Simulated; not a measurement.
# (GaP)2(ZnS)1 [001] superlattice, started as zinc blende: phonon inputs changed

Wanted: the effect of changed and faulty phonon settings on (GaP)2(ZnS)1 [001] superlattice, started as zinc blende.

Calculated with an electronic-structure code; DFT PBE, scalar-relativistic, plane waves, PAW.

The structure was built from a prototype and need not be the compound's stable phase.

### 1. Starting point

It takes space group Imm2 (No. 44, orthorhombic). The conventional cell has a = 3.887 Å, b = 3.917 Å, c = 16.413 Å, α = 90.00°, β = 90.00°, γ = 90.00°. Ga has 2 P at 2.35 Å and 2 S at 2.40 Å nearest. Ga has 4 P at 2.36 to 2.42 Å nearest. Nearest to P lie 4 Ga at 2.35 to 2.42 Å. Nearest to P lie 2 Zn at 2.32 Å and 2 Ga at 2.36 Å. S has 2 Ga at 2.40 Å and 2 Zn at 2.46 Å nearest. Nearest to Zn lie 2 P at 2.32 Å and 2 S at 2.46 Å. Farther neighbours and most contacts between anions are not listed.

### 2. Modes at Γ

The cell comes from relaxations at this level that are not shown. The zone centre is the only wavevector solved here; it holds the modes that light can see, as far as symmetry allows. The response to a homogeneous field gives the Born charges and the dielectric tensor, and its change with displacement the Raman tensors.

Contents of input.yaml:

```yaml
crystal:
  lattice:
    - [2.7481987298, 2.7481987298, 0.0]
    - [-2.7699041104, 2.7699041104, 0.0]
    - [2.7590514201, -0.0108526903, 8.2066487209]
  atoms:
    - { symbol: Ga, position: [-0.002761516, 0.002761516, 0.005523032] }
    - { symbol: Ga, position: [0.3307458102, 0.6692541898, 0.3385083795] }
    - { symbol: P, position: [0.4168361071, 0.0831638929, 0.1663277857] }
    - { symbol: P, position: [0.7493189728, 0.7506810272, 0.5013620544] }
    - { symbol: S, position: [0.0821371831, 0.4178628169, 0.8357256338] }
    - { symbol: Zn, position: [0.6737234427, 0.3262765573, 0.6525531147] }
kpoints:
  mp_grid: { grid: [8, 8, 8] }
hamiltonian:
  xc: pbe
scf:
  occupations: { method: fixed }
output:
  eigenvalues: true
phonons:
  method: dfpt
  dielectric: true
  rigid_motions: translations
  raman: true
```

Launch:

```bash
$ dft run input.yaml --threads 4 --pin off --max-ram 14336MiB --backend cpu --events-out ev --progress --plain --runs-dir out
```

Numbers of over 12 decimals in the logs are rounded to 6 here.

What it wrote:

```text
Warning: crystal.symmetry: narrowed to the stabiliser of the run's FFT grids — unitary ops 4 → 1. A phonons.method: dfpt run fills in the rows of the dynamical matrix that it does not solve by its symmetry operations, which is exact only for operations that map its FFT grids onto themselves: filled in by any other, the frequencies could depend on the order in which like atoms are typed, or, by more than the grids' own error, on where the crystal sits among the grids' points. Excluded: 3 operations. The run can therefore solve more perturbations, solve them on more k-points, or both, and cost more. [rest of the remark cut]
Engine: dft, aarch64-unknown-linux-gnu
Pseudopotentials: kind: paw
Pseudopotential: Ga, paw, valence charge 13, recommended cutoff 420 eV (normal), Ga.paw
Pseudopotential: P, paw, valence charge 5, recommended cutoff 420 eV (normal), P.paw
Pseudopotential: S, paw, valence charge 6, recommended cutoff 420 eV (normal), S.paw
Pseudopotential: Zn, paw, valence charge 12, recommended cutoff 420 eV (normal), Zn.paw
Functional definition: PBE
  parameter kappa = 0.804
  parameter beta = 0.066725
  exchange = pbe_x(kappa = kappa, mu = beta*pi^2/3)
  correlation = pbe_c(beta = beta)
Crystal: 6 atoms, lattice volume = 124.942 Å³
Basis set: ecut = 420 eV, 2495 PW (Γ), exchange–correlation on 54×54×120 points (8 copies of the dense FFT grid, shifted against one another)
Bands: 33, of which v1, the nominal top of the filled ones, is band 27 counted from 1 (26 counted from 0)
Symmetry: 4 space group operations
k-points: 260 of 512 (irreducible under 1 space group operation, time reversal used)
Non-local potential: Ga, projectors of the file, l = 0: 2, l = 1: 2, l = 2: 3, l = 3: 1
Non-local potential: P, projectors of the file, l = 0: 2, l = 1: 2, l = 2: 2
Non-local potential: S, projectors of the file, l = 0: 2, l = 1: 2, l = 2: 2
Non-local potential: Zn, projectors of the file, l = 0: 2, l = 1: 2, l = 2: 3, l = 3: 1
PAW form: soft (Blöchl's): semilocal exchange-correlation on the pseudo side does not see the compensation charge
PAW one-centre angular grid: Ga, 590 points (default); XC on 64 Gauss nodes
PAW one-centre angular grid: P, 110 points (default); XC on 64 Gauss nodes
PAW one-centre angular grid: S, 110 points (default); XC on 64 Gauss nodes
PAW one-centre angular grid: Zn, 590 points (default); XC on 64 Gauss nodes
Initial density: superposition of atomic densities (neutral atoms: chi_scale 0, normalization atom), corrected by the library's trained network
Initial wavefunctions: pseudopotential atomic-orbital guess
Functional: x = pbe(κ = 0.804, μ = 0.219515), c = pbe(β = 0.066725)
SCF iter   1: F=—  HF=-13301.477420 eV  |F-HF|=—  |Δ(HF+E_count)|=         —  Δρ=1.47e-3  dr2=4.99e-3  ethr=1.77e-3  ⟨swp⟩=5.0  Hψ=33252  notcnv=0  defer=922
preconditioner: auto → Resta (q_TF=auto, 2.372 Å⁻¹)  ε∞=4.7  [insulator: Δε(μ)=0.858 eV  Ē_g=12.628 eV  n_scr=26 (ndim 8)  ℏωp=24.4 eV  f_vac=0.019  ε∞_Penn≈4.7]
SCF iter   2: F=—  HF=-13301.472009 eV  |F-HF|=—  |Δ(HF+E_count)|=   5.41e-3  Δρ=8.86e-4  dr2=1.05e-3  ethr=9.25e-6  ⟨swp⟩=3.0  Hψ=19805  notcnv=0  defer=1040
SCF iter   3: F=—  HF=-13301.471861 eV  |F-HF|=—  |Δ(HF+E_count)|=   1.48e-4  Δρ=3.66e-4  dr2=1.84e-4  ethr=1.94e-6  ⟨swp⟩=2.0  Hψ=15700  notcnv=0  defer=1040
SCF iter   4: F=—  HF=-13301.471858 eV  |F-HF|=—  |Δ(HF+E_count)|=   3.16e-6  Δρ=1.33e-4  dr2=3.20e-5  ethr=3.41e-7  ⟨swp⟩=2.0  Hψ=15180  notcnv=0  defer=999
SCF iter   5: F=—  HF=-13301.471874 eV  |F-HF|=—  |Δ(HF+E_count)|=   1.66e-5  Δρ=4.48e-5  dr2=4.00e-6  ethr=5.92e-8  ⟨swp⟩=2.0  Hψ=15180  notcnv=0  defer=955
SCF iter   6: F=—  HF=-13301.471879 eV  |F-HF|=—  |Δ(HF+E_count)|=   4.69e-6  Δρ=5.80e-5  dr2=2.49e-6  ethr=7.41e-9  ⟨swp⟩=2.0  Hψ=15212  notcnv=0  defer=945
SCF iter   7: F=—  HF=-13301.471878 eV  |F-HF|=—  |Δ(HF+E_count)|=   1.01e-6  Δρ=9.85e-6  dr2=1.35e-7  ethr=4.62e-9  ⟨swp⟩=2.0  Hψ=11878  notcnv=0  defer=945
SCF iter   8: F=—  HF=-13301.471878 eV  |F-HF|=—  |Δ(HF+E_count)|=   1.51e-7  Δρ=3.18e-6  dr2=1.28e-8  ethr=2.50e-10  ⟨swp⟩=2.0  Hψ=13777  notcnv=0  defer=946
SCF iter   9: F=—  HF=-13301.471878 eV  |F-HF|=—  |Δ(HF+E_count)|=   1.21e-8  Δρ=1.74e-6  dr2=3.08e-9  ethr=2.37e-11  ⟨swp⟩=2.0  Hψ=15182  notcnv=0  defer=946
SCF iter  10: F=—  HF=-13301.471878 eV  |F-HF|=—  |Δ(HF+E_count)|=  5.20e-10  Δρ=5.57e-7  dr2=3.45e-10  ethr=5.70e-12  ⟨swp⟩=2.0  Hψ=15170  notcnv=0  defer=946
SCF iter  11: F=-13301.471878 eV  HF=-13301.471878 eV  |F-HF|=3.82e-11  |Δ(HF+E_count)|=  4.47e-10  Δρ=1.53e-7  dr2=3.79e-11  ethr=1.00e-12  ⟨swp⟩=15.3  Hψ=61281  notcnv=0
SCF 1 converged in 11 iterations: F = -13301.471878 eV  dr2 = 3.79e-11
  greatest PAW one-centre occupation: 0.995 electrons in one spin orbital (limit 2), on the Ga atom at site 0 (counted from 0), in its partial waves of l = 2
NSCF: frozen V_eff on 4 k-points
DFPT response loops at Γ: preconditioner auto → Resta (q_TF=auto, 2.372 Å⁻¹)  ε∞=8.3 (no band partly filled); β = 1.00, the filter's whole step (`scf.mixing.beta` (0.50) is not read by the response loops at its default; to damp them type it under 1.00, their step now; it binds the ground state too); Broyden in place of MSR1
── the response to a field inside a basis, on 10×10×8 k-points: an SCF that follows is theirs, and a resumed run solves both again ──
Bands: 28, of which v1, the nominal top of the filled ones, is band 27 counted from 1 (26 counted from 0)
k-points: 400
Initial density: handed on by an earlier stage of this run
Initial wavefunctions: pseudopotential atomic-orbital guess (no wavefunctions were taken with the density)
Eigensolver: Dense (400 Hₖ)
SCF iter   1: F=—  HF=-13301.435684 eV  |F-HF|=—  |Δ(HF+E_count)|=         —  Δρ=2.48e-4  dr2=3.25e-5  ethr=1.00e-1
preconditioner: auto → Resta (q_TF=auto, 2.372 Å⁻¹)  ε∞=5.8  [insulator: Δε(μ)=0.927 eV  Ē_g=11.166 eV  n_scr=26 (ndim 8)  ℏωp=24.4 eV  f_vac=0.017  ε∞_Penn≈5.8]
SCF iter   2: F=—  HF=-13301.435697 eV  |F-HF|=—  |Δ(HF+E_count)|=   1.32e-5  Δρ=1.65e-4  dr2=1.58e-5  ethr=6.02e-8
SCF iter   3: F=—  HF=-13301.435702 eV  |F-HF|=—  |Δ(HF+E_count)|=   5.02e-6  Δρ=3.96e-5  dr2=1.17e-6  ethr=2.92e-8
SCF iter   4: F=—  HF=-13301.435700 eV  |F-HF|=—  |Δ(HF+E_count)|=   1.75e-6  Δρ=9.33e-6  dr2=1.06e-7  ethr=2.16e-9
SCF iter   5: F=—  HF=-13301.435700 eV  |F-HF|=—  |Δ(HF+E_count)|=   1.59e-7  Δρ=8.90e-6  dr2=7.33e-8  ethr=1.96e-10
SCF iter   6: F=—  HF=-13301.435700 eV  |F-HF|=—  |Δ(HF+E_count)|=   1.86e-8  Δρ=2.39e-6  dr2=7.54e-9  ethr=1.36e-10
SCF iter   7: F=—  HF=-13301.435700 eV  |F-HF|=—  |Δ(HF+E_count)|=   5.17e-9  Δρ=7.27e-7  dr2=9.24e-10  ethr=1.40e-11
SCF iter   8: F=-13301.435700 eV  HF=-13301.435700 eV  |F-HF|=5.46e-12  |Δ(HF+E_count)|=   1.26e-9  Δρ=2.64e-7  dr2=7.97e-11  ethr=1.71e-12
SCF 1 converged in 8 iterations: F = -13301.435700 eV  dr2 = 7.97e-11
DFPT response loops at Γ: preconditioner auto → Resta (q_TF=auto, 2.372 Å⁻¹)  ε∞=8.0 (no band partly filled); β = 1.00, the filter's whole step (`scf.mixing.beta` (0.50) is not read by the response loops at its default; to damp them type it under 1.00, their step now; it binds the ground state too); Broyden in place of MSR1
DFPT response loops at Γ: mixed as the last ones told, above
WARN: field response: ε∞ stands inside a basis, on 10×10×8 points; the force constants stand on the 8×8×8 k-mesh, whose period is 9.52 times the interband length at k = (0.0000, 0.0000, 0.0000), direct gap 0.867 eV, under 14: take them and everything formed from them as unconverged, and compare with a denser kpoints.mp_grid
SCF converged after 11 iterations
Free energy (F): -13301.471878 eV
Harris-Foulkes:  -13301.471878 eV  (|F-HF|=3.82e-11)
Internal energy: -13301.471878 eV  (E = F + TS)
E sigma→0 (E₀):  -13301.471878 eV
Fermi energy:    6.602192 eV
--- Per-component energies (eV) ---
  E_band       = -133.229228
  E_kinetic    = 607.820511
  E_local      = -6513.748497  (includes V_loc(G=0)·N_el)
  E_nonlocal   = 1559.427816
  E_hartree    = 2914.269431
  E_xc         = -494.599100
  E_vxc        = -375.738847  (∫ρ·V_xc dr)
  E_paw        = -7544.680767  (= ΣΔE_a)
  E_vpaw       = -1239.528360  (= ΣTr[D̂ρ^β])
  E_aug_tail   = -0.000557  (compensation charges beyond the density's cutoff)
  E_ewald      = -3829.960716
  E_smearing   = -0.000000  (= −TS)
  E_closure    = 0.000000  (closes the sum)
  Σ components = -13301.471878   (vs F -13301.471878, Δ=0.00e0)
--- Band table (eV; the first three rows and the last of 260) ---
  k-point 0: bands = [... 23 lower, 4.6303, 6.1639, 6.1866, 6.6022, 7.4688, 8.4029, 8.6823, 9.6283, ... 2 higher]
  k-point 1: bands = [... 23 lower, 4.6711, 5.9003, 6.1266, 6.5473, 7.6750, 8.3924, 8.7194, 9.5903, ... 2 higher]
  k-point 2: bands = [... 23 lower, 4.7754, 5.3684, 5.9650, 6.4104, 7.9776, 8.4068, 8.8040, 9.6219, ... 2 higher]
  k-point 259: bands = [... 23 lower, 3.4406, 3.5247, 4.0327, 4.2781, 8.3904, 8.6381, 9.7686, 9.9041, ... 2 higher]
--- Phonons (Γ-DFPT): 18 representative perturbations + reference, on 260 of 512 k-points (Σ response iterations 66) ---
  ASR residual: 1.806e-4 → 0.000e0 eV/Å²; symmetrization residual: 5.468e-6 eV/Å²
  The last average, over the group as it would stand without the narrowing to the FFT grids, took up to 3.916e-5 eV/Å² of the zone centre's force constants
  ASR residual per site (eV/Å²): 1.09e-4 1.05e-4 3.71e-5 8.74e-5 1.81e-4 1.24e-4
  Γ frequencies (cm⁻¹): 0.00 0.00 0.00 81.44 86.49 92.76 96.56 170.70 192.91 216.91 255.83 288.51 320.23 347.09 353.92 355.33 362.66 374.27
  ε∞ (high-frequency dielectric tensor):
        9.411832     0.091743     0.000000
        0.091743     9.411832     0.000000
        0.000000     0.000000     9.146711
  ε⁰ (static dielectric tensor: ions relaxed, cell fixed):
       12.866348    -0.376742     0.000000
       -0.376742    12.866348     0.000000
        0.000000     0.000000    12.271433
  ε⁰ − ε∞ (ionic part):
        3.454515    -0.468485     0.000000
       -0.468485     3.454515     0.000000
        0.000000     0.000000     3.124722
  softest optical mode at Γ: 81.44 cm⁻¹; the repairs (sum rule, projections) moved no ω² at Γ by more than (2.99 cm⁻¹)²
  Born effective charges Z* (e; rows j = field, columns β = displacement):
    site 0:
         2.63727   -0.09898    0.00000
        -0.09898    2.63727    0.00000
         0.00000    0.00000    2.37152
    site 1:
         2.23886   -0.08994    0.00000
        -0.08994    2.23886    0.00000
         0.00000    0.00000    1.82783
    site 2:
        -2.09679   -0.06977   -0.00000
        -0.06977   -2.09679   -0.00000
        -0.00000   -0.00000   -1.85203
    site 3:
        -2.05290   -0.08102   -0.00000
        -0.08102   -2.05290   -0.00000
        -0.00000   -0.00000   -1.96124
    site 4:
        -2.48445    0.42272   -0.00000
         0.42272   -2.48445   -0.00000
        -0.00000   -0.00000   -2.67008
    site 5:
         1.75800   -0.08300    0.00000
        -0.08300    1.75800    0.00000
         0.00000    0.00000    2.28401
  Z* charge neutrality: 1.155e-2 e pre-enforcement
  solved inside a basis spanned on kpoints, on 10×10×8 k-points transformed towards the longest dipole: ε∞ is read to err by 4.3e-2, Z* by 1.8e-2 e (field_mesh: kpoints solves on kpoints); Z* is corrected for what the basis lacks
  Raman tensors (in the event stream and the table raman_tensors.tsv): an entry may err by 7.0e0 Å², one of the second-order susceptibility by 2.8e1 pm/V (basis, points and sum rule); their sum over the sites missed zero by 1.345e-3 Å² ahead of its enforcement
  optical modes at Γ without the LO–TO term, one row a degenerate level:
      ω (cm⁻¹)  modes    IR ((D/Å)²/amu)  static Raman (Å⁴/amu)  depolarisation
         81.44      1             0.0189                 4.2910           0.750
         86.49      1             0.0323                 1.8472           0.750
         92.76      1             0.0311                46.2938           0.750
         96.56      1             0.0212                 0.4560           0.750
        170.70      1             0.6525               355.4680           0.002
        192.91      1             0.0062                16.7343           0.748
        216.91      1             4.3990               218.5004           0.750
        255.83      1            10.9459                97.5467           0.750
        288.51      1            10.4538               230.0745           0.040
        320.23      1             2.4359                21.4138           0.750
        347.09      1             3.3403              1105.6878           0.115
        353.92      1             4.4779               278.0618           0.750
        355.33      1             0.9047               251.8974           0.023
        362.66      1             4.0612               213.9263           0.750
        374.27      1             5.6799                81.5574           0.750
  optical modes at Γ + LO–TO along q̂ = [1.0000, 0.0000, 0.0000]:
      ω (cm⁻¹)  modes    IR ((D/Å)²/amu)  static Raman (Å⁴/amu)  depolarisation
         81.51      1             0.0152                 5.3753           0.750
         86.61      1             0.0223                 1.6669           0.750
         92.87      1             0.0233                46.7315           0.750
         96.63      1             0.0164                 0.1778           0.750
        170.70      1             0.6525               355.4680           0.002
        192.91      1             0.0062                16.7343           0.748
        221.94      1             4.3250               159.9583           0.750
        272.17      1             7.7305               116.3403           0.750
        288.51      1            10.4538               230.0745           0.040
        323.21      1             2.9692                15.4152           0.750
        347.09      1             3.3403              1105.6878           0.115
        355.33      1             0.9047               251.8974           0.023
        356.81      1             2.7610               260.0626           0.750
        366.77      1             3.9897               176.0310           0.750
        388.99      1            10.2508               560.1404           0.750
  optical modes at Γ + LO–TO along q̂ = [0.0000, 1.0000, 0.0000]:
      ω (cm⁻¹)  modes    IR ((D/Å)²/amu)  static Raman (Å⁴/amu)  depolarisation
         81.51      1             0.0152                 5.3753           0.750
         86.61      1             0.0223                 1.6669           0.750
         92.87      1             0.0233                46.7315           0.750
         96.63      1             0.0164                 0.1778           0.750
        170.70      1             0.6525               355.4680           0.002
        192.91      1             0.0062                16.7343           0.748
        221.94      1             4.3250               159.9583           0.750
        272.17      1             7.7305               116.3403           0.750
        288.51      1            10.4538               230.0745           0.040
        323.21      1             2.9692                15.4152           0.750
        347.09      1             3.3403              1105.6878           0.115
        355.33      1             0.9047               251.8974           0.023
        356.81      1             2.7610               260.0626           0.750
        366.77      1             3.9897               176.0310           0.750
        388.99      1            10.2508               560.1404           0.750
  optical modes at Γ + LO–TO along q̂ = [0.0000, 0.0000, 1.0000]:
      ω (cm⁻¹)  modes    IR ((D/Å)²/amu)  static Raman (Å⁴/amu)  depolarisation
         81.44      1             0.0189                 4.2910           0.750
         86.49      1             0.0323                 1.8472           0.750
         92.76      1             0.0311                46.2938           0.750
         96.56      1             0.0212                 0.4560           0.750
        173.13      1             0.3071               319.2408           0.006
        192.93      1             0.0033                17.1189           0.746
        216.91      1             4.3990               218.5004           0.750
        255.83      1            10.9459                97.5467           0.750
        313.08      1             5.1521               580.8534           0.044
        320.23      1             2.4359                21.4138           0.750
        352.96      1             0.5481               236.8635           0.614
        353.92      1             4.4779               278.0618           0.750
        362.66      1             4.0612               213.9263           0.750
        367.68      1             9.3470              1272.9415           0.173
        374.27      1             5.6799                81.5574           0.750
```

It took 57 min on 4 threads of Arm Neoverse V1, shared host; peak memory 6.7 GiB.

Numbers from this step:

| Property | Result |
| --- | --- |
| gap on the k-mesh | 0.8666 eV |
| volume per atom | 20.82 Å³ |
| sum-rule residual before enforcement | 1.81e-4 eV/Å² |
| miss of the charge sum rule | 0.01155 e |
| estimated error of the dielectric tensor | 0.04262 |
| estimated error of the Born charges | 0.01810 e |
| point group | mm2 |
| highest optical mode at the zone centre (no LO-TO term) | 374.3 cm⁻¹ |
| lowest optical zone-centre mode | 81.44 cm⁻¹ |
| mean high-frequency dielectric constant | 9.323 |
| largest Born charge (third of the trace) | 2.549 e |
| mean static dielectric constant | 12.67 |
| top of the zone-centre spectrum with the field | 389.0 cm⁻¹ |

[end of part 1 of 2]

[Logs are printed without paths, hosts, clocks, repeated set-up lines and the standing remarks that a program may print on its own settings, such as how far it seeks lower states.]

[Hosts, paths, dates, database ids (printed as entryN), source tags and the programs' standing remarks are cut or masked in the printed files.]
